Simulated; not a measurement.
# HfB2 (P6/mmm): electron–phonon coupling and resistivity, part 2 of 3

The plan: relax HfB2 (P6/mmm), check its phonons, and, if the lattice is stable, compute its Eliashberg function and ρ(T).

DFT PBE, scalar-relativistic, plane waves, PAW; PAW set soft_1.

So far. Step 2 (Relaxing cell and atoms): The largest force is now zero by symmetry and the largest stress component 0.0078 GPa. Step 3 (Relaxing tightly for phonons): The largest force is now zero by symmetry and the largest stress component 0.0018 GPa, small enough for phonons. The relaxed cell has a = 3.144, c = 3.490 Å (conventional setting).

## 4. Coupling and resistivity: q 3×3×2, k 9×9×6, scattering 12×12×12

Phonons, couplings and the Boltzmann equation in one run.

Input file input.yaml:

```yaml
crystal:
  lattice:
    - [3.1439123144, 0.0, 0.0]
    - [-1.5719561572, 2.7227079315, 0.0]
    - [0.0, 0.0, 3.4899586395]
  atoms:
    - { symbol: Hf, position: [0.0, 0.0, 0.0] }
    - { symbol: B, position: [0.3333333333, 0.6666666667, 0.5] }
    - { symbol: B, position: [0.6666666667, 0.3333333333, 0.5] }
kpoints:
  mp_grid: { grid: [9, 9, 6] }
hamiltonian:
  xc: pbe
  pseudopotentials: { kind: paw, paw: { folder: soft_1 } }
scf:
  occupations: { method: methfessel_paxton, width: 0.2 }
output:
  eigenvalues: true
phonons:
  method: dfpt
  qmesh: [3, 3, 2]
  temperatures: { t_max: 1000, t_step: 50 }
  qpath:
    path:
      - [[0.0, 0.0, 0.0], [0.5, 0.0, 0.0], [0.33333333, 0.33333333, 0.0], [0.0, 0.0, 0.0], [0.0, 0.0, 0.5], [0.5, 0.0, 0.5], [0.33333333, 0.33333333, 0.5], [0.0, 0.0, 0.5]]
      - [[0.5, 0.0, 0.5], [0.5, 0.0, 0.0]]
    npoints: 6
  electrical_resistivity:
    mesh: [12, 12, 12]
    temperatures: [20.0, 50.0, 80.0, 100.0, 150.0, 200.0, 273.0, 300.0, 400.0, 500.0, 600.0, 800.0]
  superconductivity: { mesh: [12, 12, 12] }
```

The run is started by

```console
$ dft run input.yaml --threads 16 --pin off --max-ram 92160MiB --backend cuda --events-out ev --progress --plain --runs-dir out --max-vram 78GiB
```

Numbers of over 12 decimals in the logs are rounded to 6 here.

The program printed:

```text
Warning: phonons: the dynamical matrix that this run interpolates holds no multipole term above the dipole-dipole one, and a site of this crystal is no centre of inversion, so its interpolated transverse optical and acoustic branches and sound speeds can stay off near Gamma, and the density of states and the thermodynamics with them. What a run solves at a wave vector of phonons.qpoints, Gamma apart, where the deck admits one, is free of this, and under fd what a larger phonons.supercell samples
[...]
Crystal: 3 atoms, lattice volume = 29.874 Å³
Basis set: ecut = 420 eV, 563 PW (Γ), exchange–correlation on 48×48×48 points (8 copies of the dense FFT grid, shifted against one another)
Bands: 20, of which v1, the nominal top of the filled ones, is band 16 counted from 1 (15 counted from 0)
Symmetry: 24 space group operations
k-points: 48 of 486
[...]
SCF iter   1: F=—  HF=-16037.735286 eV  |F-HF|=—  |Δ(HF+E_count)|=         —  Δρ=6.69e-2  dr2=2.16e0  ethr=3.10e-3  ⟨swp⟩=3.5  Hψ=3838  notcnv=0
[...]
SCF iter   2: F=—  HF=-16037.253231 eV  |F-HF|=—  |Δ(HF+E_count)|=   4.82e-1  S|Δr|=    0.00e0  Δρ=3.55e-2  dr2=6.18e-1  ethr=3.10e-3  ⟨swp⟩=3.0  Hψ=2036  notcnv=0
[...]
SCF iter  10: F=-16037.051888 eV  HF=-16037.051888 eV  |F-HF|=5.46e-12  |Δ(HF+E_count)|=  1.82e-12  S|Δr|=    0.00e0  Δρ=2.18e-8  dr2=4.83e-14  ethr=1.00e-12  ⟨swp⟩=6.8  Hψ=5796  notcnv=0
SCF 1 converged in 10 iterations: F = -16037.051888 eV  dr2 = 4.83e-14
[...]
SCF iter   1: F=—  HF=-16037.051867 eV  |F-HF|=—  |Δ(HF+E_count)|=         —  Δρ=9.44e-8  dr2=7.60e-13  ethr=2.94e-9  ⟨swp⟩=4.3  Hψ=7457  notcnv=0
eigensolver tolerance schedule: the retry pair's looser diagonalisation over-reported the residual by 1235811.64 of it (diagonalisation noise at an unbounded share of the residual, at the tolerance the schedule requests for it); recorded, not acted on — ethr = c·dr2/N_el stays at c = 1.0e-1
[...]
SCF iter   2: F=-16037.051888 eV  HF=-16037.051888 eV  |F-HF|=5.46e-12  |Δ(HF+E_count)|=   2.12e-5  S|Δr|=    0.00e0  Δρ=5.10e-8  dr2=5.86e-13  ethr=1.00e-12  ⟨swp⟩=7.9  Hψ=5468  notcnv=0
SCF 2 converged in 2 iterations: F = -16037.051888 eV  dr2 = 5.86e-13
phonons: the bands overlap, so this run is a metal and interpolates without the dipole-dipole term. If the crystal is really an insulator or semiconductor, its LO-TO splitting is missing
[...]
NSCF: frozen V_eff on 48 k-points, pencils in batches of 32, up to order 80
[...]
NSCF: frozen V_eff on 48 k-points
[...]
SCF 3 converged in 10 iterations: F = -16037.051888 eV  dr2 = 4.81e-14
[...]
SCF converged after 10 iterations
[...]
mean free path at 80 K (of a tensor a third of its trace): 653 nm by what each carries, 556 by the Fermi surface alone
  Hall coefficient in a weak field at 80 K (a third of the trace): -2.043e-9 m³/C (as a tensor it moves by 12.2 % between the two finest meshes); by each state's relaxation time: -1.994e-9 m³/C; by a constant relaxation time: -1.778e-9 m³/C
[...]
the resistivity times a path that all electrons share, by the Fermi surface of the deck's mesh alone (a third of the trace): 2.340e-15 Ω·m²
  not converged in the mesh (λ; λ_tr; the resistivity at 20 K by 82.38 %; the resistivity at 50 K by 29.76 %; the resistivity at 80 K by 23.30 %; the resistivity at 100 K by 21.72 %; the resistivity at 150 K by 19.99 %; the resistivity at 200 K by 18.86 %; the resistivity at 273 K by 17.49 %; the resistivity at 300 K by 17.08 %; the resistivity at 400 K by 15.89 %; the resistivity at 500 K by 15.05 %; the resistivity [...]
  vibrations of 18 cells: unjudged by the run; compare a larger repeat
  the changes of the potential over all sites missed a rigid shift's by 0.00 % (the site terms' by 0.02 %)
  between the force constants' wavevectors the phonons are obtained by Fourier interpolation alone: along a vector of fewer than three repeats the shortest translation of the supercell is 6.980 Å, and under 7.500 Å the phonon self-energy is left out by default: enlarge phonons.supercell (under dfpt, phonons.qmesh)
--- Superconductivity: potentials and phonons of a 3×3×2 supercell ---
           mesh         λ    ħω_log (meV)  μ* declared at (meV)
       12×12×12    0.1227          38.162               55.393
          6×6×6    0.1144          40.615               57.261
          3×3×3    0.1287          42.597               66.756
  λ by the species' shares of the modes' patterns: Hf 0.0628, B 0.0599
  with the Fermi level up to 100.0 meV (the hardest mode) off, states and modes as they are: density of states 0.1097 to 0.1378 /eV of one spin and cell, λ 0.1021 to 0.1346
  transition temperature on the deck's mesh (K), isotropic and anisotropic, restricted to the Fermi surface (FSR) and over the full bandwidth (FBW), and the last with the density of states resolved in a narrower window:
        μ*   McMillan   Allen–Dynes      iso. FSR      iso. FBW    aniso. FSR    aniso. FBW  narrow window
      0.08      0.000         0.000    none_found    none_found    none_found    none_found     none_found
      0.10      0.000         0.000    none_found    none_found    none_found    none_found     none_found
      0.12          -             -    none_found    none_found    none_found    none_found     none_found
      0.13          -             -    none_found    none_found    none_found    none_found     none_found
      0.14          -             -    none_found    none_found    none_found    none_found     none_found
      0.16          -             -    none_found    none_found    none_found    none_found     none_found
      0.20          -             -    none_found    none_found    none_found    none_found     none_found
  none_found: no transition down to 0.1 K
  isotope coefficients −∂ln Tc/∂ln M under μ* = 0.13, the force constants as they are, of the isotropic transitions restricted to the Fermi surface and over the full bandwidth: Hf - and -, B - and -
  not converged in the mesh (λ): between neighbouring meshes, the two finest first, λ moves by 6.77 % and 12.49 % and the anisotropic transition temperature over the full bandwidth at μ* = 0.13 by nothing (neither mesh has one) and nothing (neither mesh has one); converged means that the two finest part by at most 2.00 % and 5.00 %
  vibrations of 18 cells: unjudged by the run; compare a larger repeat
[...]
```

Run time: 13 s. Hardware: 1 × NVIDIA GB200 with 16 threads of Arm Neoverse V2, shared host; peak memory 1.3 GiB.

This step gave:

```yaml
zero_point_energy: 0.2613 eV/cell
share_of_imaginary_modes_in_the_plain_interpolation_between_solved_wavevectors: 0
highest_frequency_solved_or_plainly_interpolated: 806.3 cm⁻¹
debye_temperature_second_moment: 973 K
resistivity_at_300_k: 5.404 μΩ cm, mean of the axes
coupling_constant_lambda: 0.1227
density_of_states_at_the_fermi_level: 0.1284 states/eV a spin and cell
log_mean_phonon_energy_omega_log: 38.16 meV
transport_coupling_constant_lambda_tr: 0.1247, 0.1247, 0.1361 (xx, yy, zz)
drude_plasma_energy: 4.49, 4.49, 4.516 eV (xx, yy, zz)
resistivity_times_mean_free_path: 23.51, 23.51, 23.17 × 10⁻¹⁶ Ω m² (xx, yy, zz)
second_moment_phonon_energy_omega: 55.39 meV
```

Some points of the scattering mesh along the symmetry lines, up to three branches each (those of largest λ), at most 39 rows; the frequencies are those of the scattering step, which can differ from the solved and plainly interpolated ones; single rows converge slowly. Mode couplings:

```
    q1      q2    q3  branch  ħω (meV)      λ_q  half width (meV)
0.4167  0.1667     0       1     21.02   0.0235           0.00419
0.4167  0.1667     0       4     66.37   0.0197             0.035
0.4167  0.1667     0       5     67.66  0.00711            0.0131
     0       0  0.25       3     16.14   0.0207           0.00218
     0       0  0.25       7     71.55   0.0284            0.0587
     0       0  0.25       8     99.48  0.00831            0.0332
0.3333       0   0.5       1     20.42   0.0293           0.00492
0.3333       0   0.5       5     66.18   0.0218            0.0385
0.3333       0   0.5       7     75.27  0.00945            0.0216
     0       0   0.5       1     18.63  0.00845           0.00118
     0       0   0.5       3     22.21     0.22            0.0439
     0       0   0.5       6     62.69   0.0293            0.0465
   0.5       0     0       1     19.73   0.0377           0.00592
   0.5       0     0       5     65.62   0.0164            0.0285
   0.5       0     0       7     87.71   0.0153            0.0475
```

By its own test the run is not converged in the mesh. λ = 0.123 and 5.40 μΩ cm at 300 K. The run's own test puts 17 % between its two finest meshes on the component of the resistivity at 300 K that moves most, so it is not converged.

## 5. Resistivity: q 3×3×3, k 12×12×9, scattering 18×18×12

The next rung changes the q mesh, which sets the reach of the force constants and couplings; the k mesh of the density and its response; the scattering mesh, which samples the Fermi surface; the phonon self-energy between the q points, now taken in.

Edit input.yaml of step 4 so:

```diff
@@ -10,3 +10,3 @@
 kpoints:
-  mp_grid: { grid: [9, 9, 6] }
+  mp_grid: { grid: [12, 12, 9] }
 hamiltonian:
@@ -20,3 +20,3 @@
   method: dfpt
-  qmesh: [3, 3, 2]
+  qmesh: [3, 3, 3]
   temperatures: { t_max: 1000, t_step: 50 }
@@ -28,4 +28,4 @@
   electrical_resistivity:
-    mesh: [12, 12, 12]
+    mesh: [18, 18, 12]
     temperatures: [20.0, 50.0, 80.0, 100.0, 150.0, 200.0, 273.0, 300.0, 400.0, 500.0, 600.0, 800.0]
-  superconductivity: { mesh: [12, 12, 12] }
+  superconductivity: { mesh: [18, 18, 12] }
```

The program printed:

```text
[...]
Crystal: 3 atoms, lattice volume = 29.874 Å³
Basis set: ecut = 420 eV, 563 PW (Γ), exchange–correlation on 48×48×48 points (8 copies of the dense FFT grid, shifted against one another)
Bands: 20, of which v1, the nominal top of the filled ones, is band 16 counted from 1 (15 counted from 0)
Symmetry: 24 space group operations
k-points: 95 of 1296
[...]
0.13          -             -    none_found    none_found    none_found    none_found     none_found
      0.14          -             -    none_found    none_found    none_found    none_found     none_found
      0.16          -             -    none_found    none_found    none_found    none_found     none_found
      0.20          -             -    none_found    none_found    none_found    none_found     none_found
  none_found: no transition down to 0.1 K
[...]
vibrations of 27 cells: unjudged by the run; compare a larger repeat
[...]
[key lines of the parts left out:]
SCF converged after 10 iterations
```

Run time: 32 s. Hardware: 1 × NVIDIA GB200 with 16 threads; peak memory 5.6 GiB.

This step gave:

| Property | Result |
| --- | --- |
| zero-point energy | 0.2626 eV/cell |
| highest frequency, solved or plainly interpolated | 811.9 cm⁻¹ |
| Debye temperature (second moment) | 978 K |
| resistivity at 300 K | 5.027 μΩ cm, mean of the axes |
| coupling constant λ | 0.1168 |
| density of states at the Fermi level | 0.1228 states/eV a spin and cell |
| log mean phonon energy ħω_log | 38.37 meV |
| transport coupling constant λ_tr | 0.1171, 0.1171, 0.1288 (xx, yy, zz) |
| Drude plasma energy | 4.655, 4.655, 4.339 eV (xx, yy, zz) |
| resistivity times mean free path | 22.76, 22.76, 25.39 × 10⁻¹⁶ Ω m² (xx, yy, zz) |
| second-moment phonon energy ħω₂ | 55.47 meV |

By its own test the run is not converged in the mesh. λ = 0.117 and 5.03 μΩ cm at 300 K, against 0.123 and 5.40 in the run with q 3×3×2, k 9×9×6, scattering 12×12×12 (-4.8 % and -7.0 %). The run's own test puts 74 % between its two finest meshes on the component of the resistivity at 300 K that moves most, more than that change. By the run's own test λ moves by 8 % between its two finest scattering meshes.

## 6. Resistivity: q 6×6×4, k 12×12×12, scattering 24×24×16

The next rung changes the q mesh, which sets the reach of the force constants and couplings; the k mesh of the density and its response; the scattering mesh, which samples the Fermi surface.

Edit input.yaml of step 5 so:

```diff
@@ -10,3 +10,3 @@
 kpoints:
-  mp_grid: { grid: [12, 12, 9] }
+  mp_grid: { grid: [12, 12, 12] }
 hamiltonian:
@@ -20,3 +20,3 @@
   method: dfpt
-  qmesh: [3, 3, 3]
+  qmesh: [6, 6, 4]
   temperatures: { t_max: 1000, t_step: 50 }
@@ -28,4 +28,4 @@
   electrical_resistivity:
-    mesh: [18, 18, 12]
+    mesh: [24, 24, 16]
     temperatures: [20.0, 50.0, 80.0, 100.0, 150.0, 200.0, 273.0, 300.0, 400.0, 500.0, 600.0, 800.0]
-  superconductivity: { mesh: [18, 18, 12] }
+  superconductivity: { mesh: [24, 24, 16] }
```

The program printed:

```text
[...]
Crystal: 3 atoms, lattice volume = 29.874 Å³
Basis set: ecut = 420 eV, 563 PW (Γ), exchange–correlation on 48×48×48 points (8 copies of the dense FFT grid, shifted against one another)
Bands: 20, of which v1, the nominal top of the filled ones, is band 16 counted from 1 (15 counted from 0)
Symmetry: 24 space group operations
k-points: 133 of 1728
[...]
0.13          -             -    none_found    none_found    none_found    none_found     none_found
      0.14          -             -    none_found    none_found    none_found    none_found     none_found
      0.16          -             -    none_found    none_found    none_found    none_found     none_found
      0.20          -             -    none_found    none_found    none_found    none_found     none_found
  none_found: no transition down to 0.1 K
[...]
vibrations of 144 cells: unjudged by the run; compare a larger repeat
[...]
[key lines of the parts left out:]
SCF converged after 10 iterations
```

The job ended after 3.2 min (1 × NVIDIA GB200 with 16 threads; peak memory 20 GiB; 12 min of CPU time).

Numbers from this step:

```yaml
zero_point_energy: 0.2628 eV/cell
highest_frequency_solved_or_plainly_interpolated: 818.1 cm⁻¹
resistivity_at_300_k: 5.011 μΩ cm, mean of the axes
coupling_constant_lambda: 0.1251
density_of_states_at_the_fermi_level: 0.1317 states/eV a spin and cell
transport_coupling_constant_lambda_tr: 0.1232, 0.1232, 0.137 (xx, yy, zz)
drude_plasma_energy: 4.803, 4.803, 4.483 eV (xx, yy, zz)
resistivity_times_mean_free_path: 21.09, 21.09, 24.23 × 10⁻¹⁶ Ω m² (xx, yy, zz)
second_moment_phonon_energy_omega: 55.34 meV
```

By its own test the run is not converged in the mesh. λ = 0.125 and 5.01 μΩ cm at 300 K, against 0.117 and 5.03 in the run with q 3×3×3, k 12×12×9, scattering 18×18×12 (+7.1 % and -0.3 %). By the run's own test λ moves by 15 % between its two finest scattering meshes.

## 7. Coupling and resistivity: q 6×6×4, k 18×18×16, scattering 30×30×20

The next rung changes the k mesh of the density and its response; the scattering mesh, which samples the Fermi surface.

Edit input.yaml of step 6 so:

```diff
@@ -10,3 +10,3 @@
 kpoints:
-  mp_grid: { grid: [12, 12, 12] }
+  mp_grid: { grid: [18, 18, 16] }
 hamiltonian:
@@ -28,4 +28,4 @@
   electrical_resistivity:
-    mesh: [24, 24, 16]
+    mesh: [30, 30, 20]
     temperatures: [20.0, 50.0, 80.0, 100.0, 150.0, 200.0, 273.0, 300.0, 400.0, 500.0, 600.0, 800.0]
-  superconductivity: { mesh: [24, 24, 16] }
+  superconductivity: { mesh: [30, 30, 20] }
```

The program printed:

```text
[...]
Crystal: 3 atoms, lattice volume = 29.874 Å³
Basis set: ecut = 420 eV, 563 PW (Γ), exchange–correlation on 48×48×48 points (8 copies of the dense FFT grid, shifted against one another)
Bands: 20, of which v1, the nominal top of the filled ones, is band 16 counted from 1 (15 counted from 0)
Symmetry: 24 space group operations
k-points: 333 of 5184
[...]
0.13          -             -    none_found    none_found    none_found    none_found     none_found
      0.14          -             -    none_found    none_found    none_found    none_found     none_found
      0.16          -             -    none_found    none_found    none_found    none_found     none_found
      0.20          -             -    none_found    none_found    none_found    none_found     none_found
  none_found: no transition down to 0.1 K
[...]
vibrations of 144 cells: unjudged by the run; compare a larger repeat
[...]
[key lines of the parts left out:]
SCF converged after 10 iterations
```

The job ended after 4.4 min (1 × NVIDIA GB200 with 16 threads; peak memory 18 GiB; 17 min of CPU time).

Numbers from this step:

* zero-point energy: 0.2625 eV/cell
* highest frequency, solved or plainly interpolated: 817.1 cm⁻¹
* Debye temperature (second moment): 977 K
* resistivity at 300 K: 5.094 μΩ cm, mean of the axes
* coupling constant λ: 0.1292
* density of states at the Fermi level: 0.1362 states/eV a spin and cell
* log mean phonon energy ħω_log: 38.55 meV
* transport coupling constant λ_tr: 0.1273, 0.1273, 0.1415 (xx, yy, zz)
* Drude plasma energy: 4.775, 4.775, 4.588 eV (xx, yy, zz)
* resistivity times mean free path: 21.08, 21.08, 22.77 × 10⁻¹⁶ Ω m² (xx, yy, zz)
* second-moment phonon energy ħω₂: 55.52 meV

By its own test the run is not converged in the mesh. λ = 0.129 and 5.09 μΩ cm at 300 K, against 0.125 and 5.01 in the run with q 6×6×4, k 12×12×12, scattering 24×24×16 (+3.3 % and +1.7 %). The run's own test puts 15 % between its two finest meshes on the component of the resistivity at 300 K that moves most, more than that change. By the run's own test λ moves by 17 % between its two finest scattering meshes.

(Part 2 of 3 ends here.)

[Logs are printed without paths, hosts, clocks, repeated set-up lines and the standing remarks that a program may print on its own settings, such as how far it seeks lower states.]

[Hosts, paths, dates, database ids (printed as entryN), source tags and the programs' standing remarks are cut or masked in the printed files.]
